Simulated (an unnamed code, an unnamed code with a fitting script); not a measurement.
# GaN (P6_3mc): converging an RPA energy

Wanted: convergence and cost of the RPA correlation energy of GaN (P6_3mc).

Main program and level: unnamed code; EXX+RPA on LDA, plane waves, norm-conserving pseudopotentials.

The database entry behind the starting cell differs from later determinations by our own check (about 0.3 % short, ideal inner coordinate), so it need not match the best structure at ambient conditions.

In doubt: RPA on norm-conserving files with a d shell is listed as unsure, so the values of those runs are not to be relied on.

### 1. Set-up

It takes space group P6_3mc (No. 186, hexagonal). The conventional cell has a = 3.180 Å, b = 3.180 Å, c = 5.166 Å, α = 90.00°, β = 90.00°, γ = 120.00°. Nearest to Ga lie 4 N at 1.94 to 1.95 Å. Nearest to N lie 4 Ga at 1.94 to 1.95 Å. Farther neighbours and most contacts between anions are not listed.

The cell and positions come from the Crystallography Open Database and are kept as given unless a step says otherwise. The program's search for lower electronic states was switched off, so nothing shows that the state found is the lowest.

### 2. Base settings, 4×4×2 mesh, cutoffs to 160 eV, 207 empty bands

The RPA correlation energy is summed at several response cutoffs, since it converges slowly from above.

Contents of input.yaml:

```yaml
crystal:
  lattice:
    - [3.18, 0.0, 0.0]
    - [-1.59, 2.75396078, 0.0]
    - [0.0, 0.0, 5.166]
  atoms:
    - { symbol: Ga, position: [0.33333333, 0.66666667, 0.0] }
    - { symbol: Ga, position: [0.66666667, 0.33333333, 0.5] }
    - { symbol: "N", position: [0.33333333, 0.66666667, 0.375] }
    - { symbol: "N", position: [0.66666667, 0.33333333, 0.875] }
kpoints:
  mp_grid: { grid: [4, 4, 2] }
hamiltonian:
  xc: lda
  pseudopotentials: { kind: nc, xc_functional: pbe }
scf:
  occupations: { method: fixed }
  lower_state_search: "off"
  convergence: { dr2_threshold: 1.0e-09 }
output:
  rpa_energy:
    ecut_chi_ladder: [96, 112, 128, 144, 160]
    long_wavelength: optical_limit
    n_empty_bands: 207
basis:
  ecutwfc: 1240.0
  xc_grid: 3
```

Command:

```sh
> dft run input.yaml --threads 8 --pin off --max-ram 18432MiB --backend cpu --events-out ev --progress --plain --runs-dir out
```

The program printed:

```text
Engine: dft, aarch64-unknown-linux-gnu
Pseudopotentials: kind: nc
Pseudopotential: Ga, nc, valence charge 13, recommended cutoff 1088.45545 eV (normal), Ga.nc.paw
Pseudopotential: N, nc, valence charge 5, recommended cutoff 1240 eV (normal), N.nc.paw
Functional definition: SPW92
  exchange = slater_x
  correlation = pw_c
Crystal: 4 atoms, lattice volume = 45.242 Å³
Basis set: ecut = 1240 eV, 4499 PW (Γ), exchange–correlation on 120×120×180 points (27 copies of the dense FFT grid, shifted against one another)
Bands: 22, of which v1, the nominal top of the filled ones, is band 18 counted from 1 (17 counted from 0)
Symmetry: 12 space group operations
Space group: P63mc (ITA 186), of the structure as read, at distance tolerance 3.6e-5 Å
k-points: 8 of 32
Non-local potential: Ga, projectors of the file, l = 0: 2, l = 1: 2, l = 2: 2
Non-local potential: N, projectors of the file, l = 0: 2, l = 1: 2
Initial density: superposition of atomic densities (chi_scale 0.1, normalization cell, long waves kept (reshape's long-wave potential 0.00 eV rms))
Initial wavefunctions: pseudopotential atomic-orbital guess
Functional: x = slater, c = lda
SCF iter   1: F=—  HF=-4733.243718 eV  |F-HF|=—  |Δ(HF+E_count)|=         —  Δρ=7.41e-2  dr2=3.02e0  ethr=3.10e-3  ⟨swp⟩=5.5  Hψ=782  notcnv=0  defer=16
preconditioner: auto → Resta (q_TF=auto, 2.626 Å⁻¹)  ε∞=5.0  [insulator: Δε(μ)=2.407 eV  Ē_g=16.483 eV  n_scr=22 (ndim 8)  ℏωp=33.1 eV  f_vac=0.000  ε∞_Penn≈5.0]
SCF iter   2: F=—  HF=-4732.465675 eV  |F-HF|=—  |Δ(HF+E_count)|=   7.78e-1  Δρ=3.24e-2  dr2=3.55e-1  ethr=3.10e-3  ⟨swp⟩=2.0  Hψ=295  notcnv=0  defer=15
SCF iter   3: F=—  HF=-4732.378421 eV  |F-HF|=—  |Δ(HF+E_count)|=   8.73e-2  Δρ=1.39e-2  dr2=8.18e-2  ethr=9.85e-4  ⟨swp⟩=2.0  Hψ=190  notcnv=0  defer=16
SCF iter   4: F=—  HF=-4732.355905 eV  |F-HF|=—  |Δ(HF+E_count)|=   2.25e-2  Δρ=2.17e-3  dr2=1.64e-3  ethr=2.27e-4  ⟨swp⟩=2.2  Hψ=248  notcnv=0  defer=16
SCF iter   5: F=—  HF=-4732.356037 eV  |F-HF|=—  |Δ(HF+E_count)|=   1.32e-4  Δρ=9.22e-4  dr2=1.91e-4  ethr=4.55e-6  ⟨swp⟩=2.0  Hψ=301  notcnv=0  defer=16
SCF iter   6: F=—  HF=-4732.355989 eV  |F-HF|=—  |Δ(HF+E_count)|=   4.79e-5  Δρ=1.77e-4  dr2=6.92e-6  ethr=5.32e-7  ⟨swp⟩=2.1  Hψ=258  notcnv=0  defer=12
SCF iter   7: F=—  HF=-4732.355988 eV  |F-HF|=—  |Δ(HF+E_count)|=   1.29e-6  Δρ=1.61e-5  dr2=8.15e-8  ethr=1.92e-8  ⟨swp⟩=2.0  Hψ=223  notcnv=0
SCF iter   8: F=—  HF=-4732.355988 eV  |F-HF|=—  |Δ(HF+E_count)|=   1.40e-8  Δρ=3.60e-6  dr2=3.60e-9  ethr=2.26e-10  ⟨swp⟩=2.2  Hψ=280  notcnv=0
SCF iter   9: F=-4732.355988 eV  HF=-4732.355988 eV  |F-HF|=6.37e-11  |Δ(HF+E_count)|=  3.98e-10  Δρ=7.14e-7  dr2=1.05e-10  ethr=2.78e-12  ⟨swp⟩=4.2  Hψ=656  notcnv=0
SCF 1 converged in 9 iterations: F = -4732.355988 eV  dr2 = 1.05e-10
NSCF: frozen V_eff on 8 k-points
EXX+RPA screening: q 1/8 (q-point 3)
EXX+RPA screening: q 2/8 (q-point 4)
EXX+RPA screening: q 3/8 (q-point 7)
EXX+RPA screening: q 4/8 (q-point 8)
EXX+RPA screening: q 5/8
EXX+RPA screening: q 6/8
EXX+RPA screening: q 7/8 (q-point 2)
EXX+RPA screening: q 8/8 (q-point 1)
NSCF: frozen V_eff on 1 k-points
NSCF: frozen V_eff on 1 k-points
SCF converged after 9 iterations
Free energy (F): -4732.355988 eV
Harris-Foulkes:  -4732.355988 eV  (|F-HF|=6.37e-11)
Internal energy: -4732.355988 eV  (E = F + TS)
E sigma→0 (E₀):  -4732.355988 eV
Fermi energy:    10.545975 eV
--- Per-component energies (eV) ---
  E_band       = 18.541746
  E_kinetic    = 3793.717015
  E_local      = -3542.523064  (includes V_loc(G=0)·N_el)
  E_nonlocal   = -1662.255145
  E_hartree    = 1174.931745
  E_xc         = -1312.399809
  E_vxc        = -920.260842  (∫ρ·V_xc dr)
  E_ewald      = -3183.826730
  E_smearing   = -0.000000  (= −TS)
  E_closure    = -0.000000  (closes the sum)
  Σ components = -4732.355988   (vs F -4732.355988, Δ=0.00e0)
--- Band table (eV; the first three rows and the last of 8) ---
  k-point 0: bands = [... 14 lower, 9.4406, 10.4750, 10.5460, 10.5460, 12.2745, 14.5307, 19.6648, 20.1347]
  k-point 1: bands = [... 14 lower, 9.9775, 9.9775, 9.9775, 9.9775, 14.5936, 14.5936, 18.8434, 18.8434]
  k-point 2: bands = [... 14 lower, 7.5759, 8.4564, 9.7582, 10.0322, 14.6857, 16.2177, 17.7436, 18.9064]
  k-point 7: bands = [... 14 lower, 7.0203, 7.0203, 8.8044, 8.8044, 16.2221, 16.2221, 18.3496, 18.3496]
--- EXX+RPA: 4×4×2 mesh (8 irreducible q, 124/256 k–q pairs), 225 bands' worth read of 230 solved (the sum completed by the states above those read; Γ's head and wings end at those read), 18 occupied, 13 to 14 frequency nodes, the response taken to reach 1105.3 eV, pair-density box ratio 4, q→0 included in E_x (Coulomb truncated on the Wigner–Seitz cell) and E_c (k·p head, wings) ---
  smallest occupied→empty transition 1.729e0 eV, smallest direct gap 1.729e0 eV
  indirect gap at most 1.729e0 eV, over 8 k-points of the mesh
  q→0 term of E_c: -0.204 eV. Its linear part alone, which the term's logarithm partly gives back, by the exact frequency integral: -0.471 eV, with the singular values of its first-order overlaps capped at one, above which no states can give them; of that, -0.019 eV (4.1 %) stands at the cap, where the true value lies between nought and that figure. Uncapped it would be -0.478 eV. The k-point off which, with its imag [...]
  bands read: the sum over 225 bands ends inside a degenerate multiplet in 5 slots, whose members it reads at an even weight; the widest, k=0: bands 225 to 226 (counted from 1) at 1/2 each
  E_x                     =      -498.587544 eV
  E_xc[n_v+n_c], E_xc[n_v] =     -1312.399810, -620.874347 eV (parent functional, the pass's orbitals; any nonlocal part keeps n_c)
  E_c ladder  E_cut^χ (eV)   ⟨N_G⟩      E_cut^sphere (eV)      E_c (eV)
                   96.00       97.5             96.55        -45.244813
                  112.00      120.2            111.01        -49.042892
                  128.00      148.5            127.86        -52.757568
                  144.00      176.9            143.67        -55.675694
                  160.00      207.5            159.77        -58.170065
  E_c(E_cut→∞)            =       -69.106603 ± 0.828406 eV  (E_cut^-3/2 fit over 5 rungs)
  S(q), 6 of 7 wave vectors   |q| (1/Å)       S_0(q)   S_0 (bands read)   S_RPA(q)   (top rung; structure_factors; the frequency nodes sum S_0 to within 3.6e-6)
    ( 0.0000,  0.2500,  0.0000)    0.57038     0.056057           0.052610   0.029421
    ( 0.0000,  0.0000,  0.5000)    0.60813     0.062882           0.058988   0.033266
    ( 0.0000,  0.2500,  0.5000)    0.83376     0.109448           0.102092   0.061247
    ( 0.2500,  0.2500,  0.0000)    0.98792     0.144257           0.133873   0.083907
    ( 0.0000,  0.5000,  0.0000)    1.14075     0.179714           0.165844   0.108528
    ( 0.2500,  0.2500,  0.5000)    1.16009     0.185891           0.171569   0.112863
  core–valence xc dropped  : E_EXX =     -3918.543722 eV   E_EXX+RPA =     -3987.650326 eV
  core–valence xc semilocal: E_EXX =     -4610.069185 eV   E_EXX+RPA =     -4679.175788 eV
```

Elapsed: 29 s, on 8 threads of Arm Neoverse V1, shared host; peak memory 2.3 GiB; 3.4 min of CPU time.

Numbers from this step:

| Quantity | Value |
| --- | --- |
| exact exchange energy | -498.5875 eV |
| RPA correlation energy | -69.1066 eV |

Extrapolated from these cutoffs, the correlation energy is -17.28 eV per atom (fit error 0.21); such a limit moves with the range of cutoffs.

RPA ladder, by row:

```csv
response cutoff (eV),mean plane waves,sphere-equivalent cutoff (eV),correlation energy (eV)
96,97.47,96.55,-45.24
112,120.2,111,-49.04
128,148.5,127.9,-52.76
144,176.9,143.7,-55.68
160,207.5,159.8,-58.17
```

### 3. Base settings, 4×4×2 mesh, cutoffs to 160 eV, 218 empty bands, volume +5 %

The cell differs from the one that the last finished run ended in (a 3.180 → 3.232 Å, b 3.180 → 3.232 Å, c 5.166 → 5.251 Å).

Changes to input.yaml since step 2:

```diff
@@ -2,5 +2,5 @@
   lattice:
-    - [3.18, 0.0, 0.0]
-    - [-1.59, 2.75396078, 0.0]
-    - [0.0, 0.0, 5.166]
+    - [3.2321404147, 0.0, 0.0]
+    - [-1.6160702073, 2.7991157036, 0.0]
+    - [0.0, 0.0, 5.2507035793]
   atoms:
@@ -23,3 +23,3 @@
     long_wavelength: optical_limit
-    n_empty_bands: 207
+    n_empty_bands: 218
 basis:
```

The program printed:

```text
[...]
Crystal: 4 atoms, lattice volume = 47.504 Å³
Basis set: ecut = 1240 eV, 4711 PW (Γ), exchange–correlation on 120×120×192 points (27 copies of the dense FFT grid, shifted against one another)
Bands: 22, of which v1, the nominal top of the filled ones, is band 18 counted from 1 (17 counted from 0)
Symmetry: 12 space group operations
[...]
k-points: 8 of 32
[...]
( 0.0000,  0.2500,  0.5000)    0.82031     0.108562           0.101548   0.060382
    ( 0.2500,  0.2500,  0.0000)    0.97199     0.142963           0.133041   0.082654
    ( 0.0000,  0.5000,  0.0000)    1.12235     0.177903           0.164650   0.107004
    ( 0.2500,  0.2500,  0.5000)    1.14138     0.184053           0.170382   0.111271
  core–valence xc dropped  : E_EXX =     -3918.342349 eV   E_EXX+RPA =     -3987.547146 eV
  core–valence xc semilocal: E_EXX =     -4609.805062 eV   E_EXX+RPA =     -4679.009859 eV
[key lines of the parts left out:]
SCF converged after 9 iterations
Free energy (F): -4732.240737 eV
Fermi energy:    9.765767 eV
```

Run time: 32 s. Hardware: 8 threads; peak memory 2.5 GiB.

Numbers from this step:

| Item | Value |
| --- | --- |
| exact exchange energy | -496.5441 eV |
| RPA correlation energy | -69.2048 eV |

Extrapolated from these cutoffs, the correlation energy is -17.30 eV per atom (fit error 0.21); such a limit moves with the range of cutoffs.

RPA ladder, by row:

```csv
response cutoff (eV),mean plane waves,sphere-equivalent cutoff (eV),correlation energy (eV)
96,102,96.32,-45.33
112,128.5,112.4,-49.51
128,155.3,127.5,-52.84
144,186.7,144.1,-55.89
160,217.6,159.7,-58.29
```

### 4. Response cutoff, 4×4×2 mesh, cutoffs to 90 eV, 87 empty bands

input.yaml, the sections that differ from step 3:

```yaml
crystal:
  lattice:
    - [3.18, 0.0, 0.0]
    - [-1.59, 2.75396078, 0.0]
    - [0.0, 0.0, 5.166]
  atoms:
    - { symbol: Ga, position: [0.33333333, 0.66666667, 0.0] }
    - { symbol: Ga, position: [0.66666667, 0.33333333, 0.5] }
    - { symbol: "N", position: [0.33333333, 0.66666667, 0.375] }
    - { symbol: "N", position: [0.66666667, 0.33333333, 0.875] }
output:
  rpa_energy:
    ecut_chi_ladder: [54, 63, 72, 81, 90]
    long_wavelength: optical_limit
    n_empty_bands: 87
# kpoints, hamiltonian, scf, basis: as in step 3
```

The program printed:

```text
[...]
Crystal: 4 atoms, lattice volume = 45.242 Å³
Basis set: ecut = 1240 eV, 4499 PW (Γ), exchange–correlation on 120×120×180 points (27 copies of the dense FFT grid, shifted against one another)
Bands: 22, of which v1, the nominal top of the filled ones, is band 18 counted from 1 (17 counted from 0)
Symmetry: 12 space group operations
[...]
k-points: 8 of 32
[...]
( 0.0000,  0.2500,  0.5000)    0.83376     0.109448           0.093233   0.062023
    ( 0.2500,  0.2500,  0.0000)    0.98792     0.144257           0.121464   0.084969
    ( 0.0000,  0.5000,  0.0000)    1.14075     0.179714           0.149318   0.110265
    ( 0.2500,  0.2500,  0.5000)    1.16009     0.185891           0.154456   0.114493
  core–valence xc dropped  : E_EXX =     -3918.543722 eV   E_EXX+RPA =     -3972.517810 eV
  core–valence xc semilocal: E_EXX =     -4610.069185 eV   E_EXX+RPA =     -4664.043272 eV
[key lines of the parts left out:]
SCF converged after 9 iterations
Free energy (F): -4732.355988 eV
Fermi energy:    10.545975 eV
```

Wall time 13 s (8 threads); peak memory 1.1 GiB; 93 s of CPU time.

This step gave:

| Property | Result |
| --- | --- |
| exact exchange energy | -498.5875 eV |
| RPA correlation energy | -53.9741 eV |

Extrapolated from these cutoffs, the correlation energy is -13.49 eV per atom (fit error 0.34); such a limit moves with the range of cutoffs.

### 5. Response cutoff, 4×4×2 mesh, cutoffs to 90 eV, 92 empty bands, volume +5 %

Changes to input.yaml since step 4:

```diff
@@ -2,5 +2,5 @@
   lattice:
-    - [3.18, 0.0, 0.0]
-    - [-1.59, 2.75396078, 0.0]
-    - [0.0, 0.0, 5.166]
+    - [3.2321404147, 0.0, 0.0]
+    - [-1.6160702073, 2.7991157036, 0.0]
+    - [0.0, 0.0, 5.2507035793]
   atoms:
@@ -23,3 +23,3 @@
     long_wavelength: optical_limit
-    n_empty_bands: 87
+    n_empty_bands: 92
 basis:
```

The program printed:

```text
[...]
Crystal: 4 atoms, lattice volume = 47.504 Å³
Basis set: ecut = 1240 eV, 4711 PW (Γ), exchange–correlation on 120×120×192 points (27 copies of the dense FFT grid, shifted against one another)
Bands: 22, of which v1, the nominal top of the filled ones, is band 18 counted from 1 (17 counted from 0)
Symmetry: 12 space group operations
[...]
k-points: 8 of 32
[...]
( 0.0000,  0.2500,  0.5000)    0.82031     0.108562           0.092996   0.061168
    ( 0.2500,  0.2500,  0.0000)    0.97199     0.142963           0.121145   0.083658
    ( 0.0000,  0.5000,  0.0000)    1.12235     0.177903           0.148819   0.108775
    ( 0.2500,  0.2500,  0.5000)    1.14138     0.184053           0.153923   0.112787
  core–valence xc dropped  : E_EXX =     -3918.342349 eV   E_EXX+RPA =     -3972.428402 eV
  core–valence xc semilocal: E_EXX =     -4609.805062 eV   E_EXX+RPA =     -4663.891115 eV
[key lines of the parts left out:]
SCF converged after 9 iterations
Free energy (F): -4732.240737 eV
Fermi energy:    9.765767 eV
```

Wall time 14 s (8 threads); peak memory 1.1 GiB.

This step gave:

| Property | Result |
| --- | --- |
| exact exchange energy | -496.5441 eV |
| RPA correlation energy | -54.0861 eV |

Extrapolated from these cutoffs, the correlation energy is -13.52 eV per atom (fit error 0.31); such a limit moves with the range of cutoffs.

### 6. Response cutoff, 4×4×2 mesh, cutoffs to 240 eV, 381 empty bands

input.yaml, the sections that differ from step 5:

```yaml
crystal:
  lattice:
    - [3.18, 0.0, 0.0]
    - [-1.59, 2.75396078, 0.0]
    - [0.0, 0.0, 5.166]
  atoms:
    - { symbol: Ga, position: [0.33333333, 0.66666667, 0.0] }
    - { symbol: Ga, position: [0.66666667, 0.33333333, 0.5] }
    - { symbol: "N", position: [0.33333333, 0.66666667, 0.375] }
    - { symbol: "N", position: [0.66666667, 0.33333333, 0.875] }
output:
  rpa_energy:
    ecut_chi_ladder: [144, 168, 192, 216, 240]
    long_wavelength: optical_limit
    n_empty_bands: 381
# kpoints, hamiltonian, scf, basis: as in step 5
```

The program printed:

```text
[...]
Crystal: 4 atoms, lattice volume = 45.242 Å³
Basis set: ecut = 1240 eV, 4499 PW (Γ), exchange–correlation on 120×120×180 points (27 copies of the dense FFT grid, shifted against one another)
Bands: 22, of which v1, the nominal top of the filled ones, is band 18 counted from 1 (17 counted from 0)
Symmetry: 12 space group operations
[...]
k-points: 8 of 32
[...]
( 0.0000,  0.2500,  0.5000)    0.83376     0.109448           0.105926   0.061074
    ( 0.2500,  0.2500,  0.0000)    0.98792     0.144257           0.139284   0.083631
    ( 0.0000,  0.5000,  0.0000)    1.14075     0.179714           0.173059   0.108262
    ( 0.2500,  0.2500,  0.5000)    1.16009     0.185891           0.179015   0.112559
  core–valence xc dropped  : E_EXX =     -3918.543722 eV   E_EXX+RPA =     -3993.279117 eV
  core–valence xc semilocal: E_EXX =     -4610.069185 eV   E_EXX+RPA =     -4684.804579 eV
[key lines of the parts left out:]
SCF converged after 9 iterations
Free energy (F): -4732.355988 eV
Fermi energy:    10.545975 eV
```

Elapsed: 82 s, on 8 threads; peak memory 4.6 GiB.

Numbers from this step:

- exact exchange energy: -498.5875 eV
- RPA correlation energy: -74.7354 eV

Extrapolated from these cutoffs, the correlation energy is -18.68 eV per atom (fit error 0.09); such a limit moves with the range of cutoffs.

### 7. Response cutoff, 4×4×2 mesh, cutoffs to 240 eV, 401 empty bands, volume +5 %

Changes to input.yaml since step 6:

```diff
@@ -2,5 +2,5 @@
   lattice:
-    - [3.18, 0.0, 0.0]
-    - [-1.59, 2.75396078, 0.0]
-    - [0.0, 0.0, 5.166]
+    - [3.2321404147, 0.0, 0.0]
+    - [-1.6160702073, 2.7991157036, 0.0]
+    - [0.0, 0.0, 5.2507035793]
   atoms:
@@ -23,3 +23,3 @@
     long_wavelength: optical_limit
-    n_empty_bands: 381
+    n_empty_bands: 401
 basis:
```

The program printed:

```text
[...]
Crystal: 4 atoms, lattice volume = 47.504 Å³
Basis set: ecut = 1240 eV, 4711 PW (Γ), exchange–correlation on 120×120×192 points (27 copies of the dense FFT grid, shifted against one another)
Bands: 22, of which v1, the nominal top of the filled ones, is band 18 counted from 1 (17 counted from 0)
Symmetry: 12 space group operations
[...]
k-points: 8 of 32
[...]
( 0.0000,  0.2500,  0.5000)    0.82031     0.108562           0.105179   0.060207
    ( 0.2500,  0.2500,  0.0000)    0.97199     0.142963           0.138197   0.082444
    ( 0.0000,  0.5000,  0.0000)    1.12235     0.177903           0.171526   0.106697
    ( 0.2500,  0.2500,  0.5000)    1.14138     0.184053           0.177457   0.110946
  core–valence xc dropped  : E_EXX =     -3918.342349 eV   E_EXX+RPA =     -3993.222958 eV
  core–valence xc semilocal: E_EXX =     -4609.805062 eV   E_EXX+RPA =     -4684.685671 eV
[key lines of the parts left out:]
SCF converged after 9 iterations
Free energy (F): -4732.240737 eV
Fermi energy:    9.765767 eV
```

Wall time 92 s (8 threads); peak memory 5 GiB; 11 min of CPU time.

Numbers from this step:

```yaml
exact_exchange_energy: -496.5441 eV
rpa_correlation_energy: -74.8806 eV
```

Extrapolated from these cutoffs, the correlation energy is -18.72 eV per atom (fit error 0.09); such a limit moves with the range of cutoffs.

(Part 1 of 4 ends here.)

[Paths, hosts, dates, memory and timing lines, banners, echoed tables and standing remarks are left out of the program output.]

[Logs are printed without paths, hosts, clocks, repeated set-up lines and the standing remarks that a program may print on its own settings, such as how far it seeks lower states.]

[Runs of the session that timed out or met a known fault of the program may be left out.]

[Hosts, paths, dates, database ids (printed as entryN), source tags and the programs' standing remarks are cut or masked in the printed files.]
